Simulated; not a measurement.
# NaTaS3 (model cell, started as cubic perovskite with Ta in the octahedra): a soft mode frozen in, part 3 of 3

Aim: this structure of NaTaS3 (model cell, started as cubic perovskite with Ta in the octahedra) is to be tested for unstable modes, and one is followed downhill.

DFT PBE, scalar-relativistic, plane waves, PAW; PAW set soft_1.

So far. Step 5 (Energy along the mode, all amplitudes (two of the runs …): The lowest of the steps tried is at 0.04 Å, 0.961 meV/atom below the parent; the bottom of the well need not coincide with a step. Step 7 (The new phase in its own primitive cell): The largest force component left is 0.65 meV/Å and the pressure is 0.000 GPa, within the tolerances set. The cell now holds 22.61 Å³/atom. The relaxed cell has a = 6.836, c = 9.679 Å (conventional setting).

The structure was built from a prototype and need not be the compound's stable phase.

### Step 8. Modes of the new phase

A relaxed structure may still be a saddle point, so its zone-centre modes are computed. No field response is asked, and the gap on the mesh is small against the smearing.

The input, input.yaml:

```yaml
crystal:
  lattice:
    - [-3.4178485478, 3.4178485478, 4.8392968332]
    - [3.4178485478, -3.4178485478, 4.8392968332]
    - [3.4178485478, 3.4178485478, -4.8392968332]
  atoms:
    - { symbol: Na, position: [0.75, 0.25, 0.5] }
    - { symbol: Na, position: [0.25, 0.75, 0.5] }
    - { symbol: Ta, position: [0.0, 0.0, 0.0] }
    - { symbol: Ta, position: [0.5, 0.5, 0.0] }
    - { symbol: S, position: [0.7525591391, 0.2474408609, 0.0] }
    - { symbol: S, position: [0.2474408609, 0.7525591391, 0.0] }
    - { symbol: S, position: [0.744862851, 0.744862851, 0.0] }
    - { symbol: S, position: [0.255137149, 0.255137149, 0.0] }
    - { symbol: S, position: [0.2474408609, 0.2474408609, 0.4948817219] }
    - { symbol: S, position: [0.7525591391, 0.7525591391, 0.5051182781] }
kpoints:
  mp_grid: { grid: [8, 8, 8] }
hamiltonian:
  xc: pbe
  pseudopotentials: { kind: paw, paw: { folder: soft_1 } }
scf:
  occupations: { method: methfessel_paxton, width: 0.2 }
output:
  eigenvalues: true
phonons:
  method: dfpt
```

The run is started by

```sh
$ dft run input.yaml --threads 4 --pin off --max-ram 16384MiB --backend cpu --events-out ev --progress --plain --runs-dir out
```

Numbers of over 12 decimals in the logs are rounded to 6 here.

Output:

```text
[...]
Crystal: 10 atoms, lattice volume = 226.125 Å³
Basis set: ecut = 420 eV, 4477 PW (Γ), exchange–correlation on 96×96×96 points (8 copies of the dense FFT grid, shifted against one another)
Bands: 50, of which v1, the nominal top of the filled ones, is band 40 counted from 1 (39 counted from 0)
Symmetry: 16 space group operations
k-points: 260 of 512 (irreducible under 1 space group operation, time reversal used)
[...]
SCF iter   1: F=—  HF=-28261.037561 eV  |F-HF|=—  |Δ(HF+E_count)|=         —  Δρ=3.75e-2  dr2=2.19e0  ethr=3.10e-3  ⟨swp⟩=8.1  Hψ=54436  notcnv=0
[...]
SCF iter  13: F=-28260.260221 eV  HF=-28260.260221 eV  |F-HF|=3.64e-12  |Δ(HF+E_count)|=  1.09e-11  S|Δr|=    0.00e0  Δρ=2.03e-8  dr2=7.25e-13  ethr=1.00e-12  ⟨swp⟩=14.2  Hψ=66880  notcnv=0
SCF 1 converged in 13 iterations: F = -28260.260221 eV  dr2 = 7.25e-13
[...]
DFPT response loops at Γ: preconditioner auto → Kerker (q_TF=auto, 2.294 Å⁻¹) (partly filled bands, converged f_vac=0.031); β = 1.00, the filter's whole step (`scf.mixing.beta` (0.50) is not read by the response loops under this deck's `scf.mixing.preconditioner`; to damp them name `kerker` or `kerker_dos`, under which they read `scf.mixing.beta`, and type it under 1.00, their step now; both keys bind the ground state too); Broyden in place of MSR1
SCF converged after 13 iterations
[...]
Free energy (F): -28260.260221 eV
[...]
Internal energy: -28260.268244 eV  (E = F + TS)
E sigma→0 (E₀):  -28260.262227 eV
Entropy (-TS):   0.008023 eV (0.802 meV/atom)
Fermi energy:    6.206025 eV
[...]
--- Band table (eV; the first three rows and the last of 260) ---
  k-point 0: bands = [... 36 lower, 5.5450, 5.6580, 5.6580, 5.7207, 6.3234, 6.3825, 6.3825, 8.1785, ... 6 higher]
  k-point 1: bands = [... 36 lower, 5.3715, 5.6651, 6.0595, 6.1184, 6.3796, 6.4643, 6.5290, 8.1891, ... 6 higher]
  k-point 2: bands = [... 36 lower, 5.3620, 5.5030, 5.5128, 5.6823, 6.3728, 7.4165, 7.4283, 8.2030, ... 6 higher]
  k-point 259: bands = [... 36 lower, 4.5484, 5.3746, 5.3746, 5.7756, 6.2977, 8.2320, 8.5732, 8.5732, ... 6 higher]
--- Phonons (Γ-DFPT): 10 representative perturbations + reference, on 260 of 512 k-points (Σ response iterations 32) ---
  k mesh reduced under 1 symmetry operation, with k and −k counted as one. Each operation leaves every solved perturbation unchanged. A smaller set is not used because it would not reduce the number of displacements times k-points to solve
  ASR residual: 6.969e-5 → 0.000e0 eV/Å²; symmetrization residual: 9.277e-6 eV/Å²
  ASR residual per site (eV/Å²): 1.71e-5 1.71e-5 6.44e-5 6.97e-5 3.52e-5 3.52e-5 2.83e-5 2.83e-5 3.52e-5 3.52e-5
  Γ frequencies (cm⁻¹): -101.33 -98.09 -98.09 -62.78 -38.93 -38.48 -38.48 -19.32 -18.13 -18.13 0.00 0.00 0.00 45.67 45.67 52.46 97.92 98.50 98.50 161.55 161.55 162.90 206.62 206.62 207.76 233.53 337.09 337.09 342.66 492.67
  non-analytic LO–TO correction: not included (Born effective charges unavailable; polar crystals: no LO–TO splitting at Γ)
```

It took 17 min on 4 threads of Arm Neoverse V1, shared host; peak memory 7.5 GiB.

This step gave:

| Quantity | Value |
| --- | --- |
| sum-rule residual before enforcement | 6.97e-5 eV/Å² |
| point group | 4/mmm |
| highest optical mode at the zone centre (no LO-TO term) | 492.7 cm⁻¹ |
| lowest optical zone-centre mode | -101.3 cm⁻¹ |

Patterns of degenerate modes are one choice out of their space. The modes at Γ (shares of kinetic energy by element, %) (negative means imaginary):

| mode | frequency (cm⁻¹) | symmetry | Na % | Ta % | S % |
| --- | --- | --- | --- | --- | --- |
| 1 | -101.3 | A2g | 0 | 0 | 100 |
| 2 | -98.1 | Eg | 0 | 0 | 100 |
| 3 | -98.1 | Eg | 0 | 0 | 100 |
| 4 | -62.8 | B2g | 0 | 0 | 100 |
| 5 | -38.9 | A2u | 92 | 3 | 5 |
| 6 | -38.5 | Eu | 91 | 3 | 6 |
| 7 | -38.5 | Eu | 91 | 3 | 6 |
| 8 | -19.3 | B1g | 100 | 0 | 0 |
| 9 | -18.1 | Eg | 100 | 0 | 0 |
| 10 | -18.1 | Eg | 100 | 0 | 0 |
| 11 | 0.0 | acoustic | 8 | 60 | 32 |
| 12 | 0.0 | acoustic | 8 | 60 | 32 |
| 13 | 0.0 | acoustic | 8 | 60 | 32 |
| 14 | 45.7 | Eu | 1 | 37 | 62 |
| 15 | 45.7 | Eu | 1 | 37 | 62 |
| 16 | 52.5 | A2u | 1 | 42 | 57 |
| 17 | 97.9 | B1u | 0 | 0 | 100 |
| 18 | 98.5 | Eu | 0 | 0 | 100 |
| 19 | 98.5 | Eu | 0 | 0 | 100 |
| 20 | 161.6 | Eu | 0 | 97 | 3 |
| 21 | 161.6 | Eu | 0 | 97 | 3 |
| 22 | 162.9 | A2u | 0 | 90 | 10 |
| 23 | 206.6 | Eg | 0 | 0 | 100 |
| 24 | 206.6 | Eg | 0 | 0 | 100 |
| 25 | 207.8 | B1g | 0 | 0 | 100 |
| 26 | 233.5 | A1g | 0 | 0 | 100 |
| 27 | 337.1 | Eu | 0 | 2 | 98 |
| 28 | 337.1 | Eu | 0 | 2 | 98 |
| 29 | 342.7 | A2u | 0 | 5 | 95 |
| 30 | 492.7 | A1g | 0 | 0 | 100 |

Displacements in mode 1 (-101.3 cm⁻¹), the largest set to 1:
```
Na1  0.00  0.00  0.00
Na2  0.00  0.00  0.00
Ta3  0.00  0.00  0.00
Ta4  0.00  0.00  0.00
S5  -1.00 -1.00  0.00
S6   1.00  1.00  0.00
S7   0.00  0.00  0.00
S8   0.00  0.00  0.00
S9   1.00 -1.00  0.00
S10 -1.00  1.00  0.00
```

Displacements in mode 15 (45.7 cm⁻¹), the largest set to 1:
```
Na1  0.00 -0.25  0.00
Na2  0.00 -0.25  0.00
Ta3  0.00  0.37  0.00
Ta4  0.00  0.64  0.00
S5  -0.29 -0.83  0.00
S6  -0.29 -0.83  0.00
S7   0.00 -1.00  0.00
S8   0.00 -1.00  0.00
S9   0.30 -0.84  0.00
S10  0.30 -0.84  0.00
```

Before it was imposed, the acoustic sum rule was missed by 7.0e-5 eV/Å². Small misses are needed for a sound result but don't prove that mesh and cutoff are converged. The lowest optical mode is imaginary, 101.3i cm⁻¹, so the energy falls along it.

### Step 9. Summary of results

```yaml
unstable_mode_of_the_parent: q = (-0.5, -0.5, -0.5), 143i cm⁻¹
depth_at_the_lowest_point_sampled: 0.961 meV/atom
largest_atomic_shift_at_that_point: 0.04 Å
space_group_reached_within_0p01_a: I4/mmm
energy_gained_over_the_parent_first_relaxation_on_the_mesh_of_the_frozen_mode: 1.14 meV/atom
volume_per_atom_phase_reached: 22.6 Å³
gap_on_the_k_mesh_phase_reached: 0.0198 eV
lowest_optical_zone_centre_mode_phase_reached: -101 cm⁻¹
highest_optical_mode_at_the_zone_centre_no_lo_to_term_phase_reached: 493 cm⁻¹
```

Along this mode the structure falls into I4/mmm, 1.14 meV/atom below the parent. At the parent's cell the well is 0.961 meV/atom deep on the steps tried, with its lowest point at a shift of 0.04 Å. Relaxing atoms and cell changes the gain by +0.18 meV/atom against the lowest step (energies at zero smearing). The new phase still has an imaginary mode at the zone centre of its cell, so it is a saddle point on the way to a lower structure. How so shallow a well moves with the k mesh was not tested. Of the 6 patterns followed to their end from this parent, this one ends 78.4 meV/atom above the lowest, Imma. Another end point lies within 1 meV/atom; how such a difference moves with mesh and cutoff was not tested. Each path keeps the symmetry of its pattern, so a lower phase may lie along a pattern not tried. With no gap, or one that is small against the smearing, the frequencies hang on the k mesh and the smearing, most of all near Kohn anomalies. A semilocal functional can close a gap that the real compound would have, so the metallic treatment may be an artefact of the level. Spin-orbit coupling is left out, which can matter for the heavy elements here. A phonon run warned that its eigensolver left some bands unconverged in a pass. The starting cell was built on a prototype and not taken from a measurement, so the phase need not exist.

[Logs are printed without paths, hosts, clocks, repeated set-up lines and the standing remarks that a program may print on its own settings, such as how far it seeks lower states.]

[Hosts, paths, dates, database ids (printed as entryN), source tags and the programs' standing remarks are cut or masked in the printed files.]
